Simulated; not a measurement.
# Band gap of MoSSe/MoSSe (bilayer of trigonal-prismatic sheets) from density functionals to GW, part 2 of 2

What gap does each level of theory give for MoSSe/MoSSe (bilayer of trigonal-prismatic sheets), and in what time?

Density functionals, hybrids and G0W0, plane waves, PAW. Known limits of the many-body steps: finite bands, screening cutoff and k mesh; no spin-orbit coupling in G0W0.

So far. Step 3 (PBE+SOC on the 9×9×1 mesh): Over mesh and listed points the gap is 0.822 eV, from k = Γ to k = (0.167, 0.167, 0.000). The least direct gap found is 1.480 eV, at k = (0.333, 0.333, 0.000). On the 9×9×1 mesh alone the same run gives 0.855 eV, so that mesh misses an edge of PBE+SOC: 0.855 − 0.822 = +0.033 eV. PBE+SOC against PBE: 0.822 − 0.831 = −0.009 eV, with the same mesh, set of files (read in its fully relativistic form for the spin-orbit run) and cutoff, and both edges at the same k points.

**5. G0W0@PBE, 6×6×1 mesh, 553 empty bands, screening to 75 eV, PAW set soft_1 files**

G0W0 replaces the xc potential by a self-energy built once from the orbitals of the start. Levels are corrected in the window of bands that the input names, at points of the mesh.

This step: G0W0 on PBE, plane waves, PAW; PAW set soft_1.

input.yaml

```yaml
crystal:
  lattice:
    - [3.216814335, 0.0, 0.0]
    - [-1.6084071675, 2.7858429333, 0.0]
    - [0.0, 0.0, 41.9]
  atoms:
    - { symbol: Mo, position: [0.3333333333, 0.6666666667, 0.4295012401] }
    - { symbol: S, position: [0.6666666667, 0.3333333333, 0.4660014567] }
    - { symbol: Se, position: [0.6666666667, 0.3333333333, 0.388706206] }
    - { symbol: Mo, position: [0.6666666667, 0.3333333333, 0.5705244243] }
    - { symbol: S, position: [0.0, 0.0, 0.5339944824] }
    - { symbol: Se, position: [0.0, 0.0, 0.611293794] }
  periodic: [true, true, false]
kpoints:
  mp_grid: { grid: [6, 6, 1] }
hamiltonian:
  xc: pbe
  pseudopotentials: { kind: paw, paw: { folder: soft_1 } }
scf:
  occupations: { method: fixed }
  convergence: { dr2_threshold: 1.0e-10 }
gw:
  n_empty_bands: 553
  ecut_chi: 75.0
  qp_bands: [v2, c2]
  qp_kpoints: band_edges
  screening: { model: contour_deformation }
```

Started as:

```bash
> dft run input.yaml --threads 4 --pin off --max-ram 17510MiB --backend cpu --events-out ev --progress --plain --runs-dir out
```

Numbers of over 12 decimals in the logs are rounded to 6 here.

The program printed:

```text
[...]
Crystal: 6 atoms, lattice volume = 375.489 Å³
Basis set: ecut = 420 eV, 7461 PW (Γ)
Bands: 44, of which v1, the nominal top of the filled ones, is band 36 counted from 1 (35 counted from 0)
Symmetry: 6 space group operations
[...]
k-points: 7 of 36 (time reversal used)
[...]
1    38     -3.0136   -13.5353    -3.8079   -17.9091  0.7305    -2.4379    -2.4479  root
[...]
6    35     -5.2887   -19.1005     0.5482   -18.6618  0.7224    -5.1795    -5.1792  root
     6    36     -5.1931   -19.1241     0.5439   -18.6933  0.7225    -5.0802    -5.0800  root
     6    37     -3.6187   -16.0216    -3.7545   -20.4543  0.7172    -2.9275    -2.9406  root
     6    38     -3.5324   -16.0296    -3.7498   -20.4578  0.7171    -2.8409    -2.8540  root
[key lines of the parts left out:]
SCF converged after 18 iterations
Free energy (F): -22658.986133 eV
Fermi energy:    -4.486327 eV
```

The job ended after 9.6 min (4 threads of Intel Xeon Platinum 8375C at 2.90GHz (Ice Lake), shared host; peak memory 6.9 GiB).

Numbers from this step:

```
bands summed                                    : 589
plane waves in the screening matrix             : 539
G0W0 gap over the corrected points              : 1.286 eV
k of the valence top                            : 0, 0, 0
k of the conduction bottom                      : 0.1667, 0.1667, 0
starting gap on the mesh                        : 0.8328 eV
Z at the valence top                            : 0.7276
Z at the conduction bottom                      : 0.7320
least direct G0W0 gap over the corrected points : 2.139 eV
```

Over 6 of 7 irreducible mesh points the G0W0 gap is 1.286 eV, from k = Γ to k = (0.167, 0.167, 0.000). The PBE gap of this run on the mesh is 0.833 eV. The two states that bound the G0W0 gap lie that far apart at the start, so the correction of the gap is 1.286 − 0.833 = +0.453 eV.

**6. The ladder**

Each gap is the least one over the points named; times are wall times on shared hosts, not benchmarks. A G0W0 time includes the run's own self-consistent start. Runs with listed points see these and the mesh alone, so an edge that moves elsewhere is missed. Rows marked * are further runs, not shown as steps, whose inputs differ from the G0W0 step on the same start in the columns given; solver thresholds can differ too.

```
    level   mesh       files, cutoff  bands summed, screening                          points  gap (eV)  valence top      conduction bottom  least direct gap (eV)     time
      PBE  9×9×1  soft_1 PAW, 420 eV                        -                   mesh and path     0.831            Γ  (0.167, 0.167, 0.000)                  1.575     19 s
  PBE+SOC  9×9×1  soft_1 PAW, 420 eV                        -          mesh and listed points     0.822            Γ  (0.167, 0.167, 0.000)                  1.480     51 s
    HSE06  6×6×1  soft_1 PAW, 420 eV                        -          mesh and listed points     1.343            Γ  (0.333, 0.333, 0.000)                  2.046  3.1 min
G0W0@PBE*  6×6×1  soft_1 PAW, 420 eV               259, 41 eV  6 of 7 irreducible mesh points     1.220            Γ  (0.167, 0.167, 0.000)                  2.162  1.9 min
 G0W0@PBE  6×6×1  soft_1 PAW, 420 eV               589, 75 eV  6 of 7 irreducible mesh points     1.286            Γ  (0.167, 0.167, 0.000)                  2.139  9.6 min
```

**7. Results**

- PBE, over mesh and path: 0.831 eV
- PBE+SOC, over mesh and listed points: 0.822 eV
- HSE06, over mesh and listed points: 1.343 eV
- G0W0@PBE (589 bands, 6×6×1), over 6 of 7 irreducible mesh points: 1.286 eV
- known limits: finite bands, screening cutoff and k mesh; no spin-orbit coupling in G0W0

**Reading.** The rows run from 0.822 eV (PBE+SOC) to 1.343 eV (HSE06). They differ in mesh, bands and screening cutoff of G0W0 and the points over which the gap was sought as well as in level, so only pairs that share these are like for like. PBE+SOC against PBE: 0.822 − 0.831 = −0.009 eV, with the same mesh, set of files (read in its fully relativistic form for the spin-orbit run) and cutoff, and both edges at the same k points. The spin-orbit run sees mesh and listed points alone, so its gap is an upper bound: the coupling can move an edge off these points, the more so as this crystal has no centre of inversion, and the change over the zone, its sign included where it is small, is not known. G0W0@PBE (589 bands, 6×6×1) moves the gap of its own start on the mesh by 1.286 − 0.833 = +0.453 eV, between the same two levels. Both edges that PBE shows over mesh and path lie at k points where levels were corrected. Levels at other points were not corrected, so a lower G0W0 gap elsewhere in the zone is not ruled out. What spin-orbit coupling does to the G0W0 levels was not computed, so no sum with the G0W0 gap is formed. For G0W0@PBE: from 259 bands and 41 eV to 589 bands and 75 eV the gap moves by 1.286 − 1.220 = +0.066 eV; bands and screening cutoff rise together, so their parts are not told apart. Two runs can't test a law of convergence, so the limit is not known. The G0W0 runs are scalar-relativistic. No pair of G0W0 runs that differ in the mesh alone is shown (6×6×1 is a supercell whose nearest images lie 19 Å apart), so the error from the mesh is not known here. G0W0 is shown with one set of atomic data (soft_1 PAW), so the error from the files is not known here.

[Paths, hosts, dates, memory and timing lines, banners, echoed tables and standing remarks are left out of the program output.]

[Logs are printed without paths, hosts, clocks, repeated set-up lines and the standing remarks that a program may print on its own settings, such as how far it seeks lower states.]

[Runs of the session that timed out or met a known fault of the program may be left out.]

[Cells called generated may have been cut or substituted from an entry of the Crystallography Open Database or the Materials Project.]

[Hosts, paths, dates, database ids (printed as entryN), source tags and the programs' standing remarks are cut or masked in the printed files.]
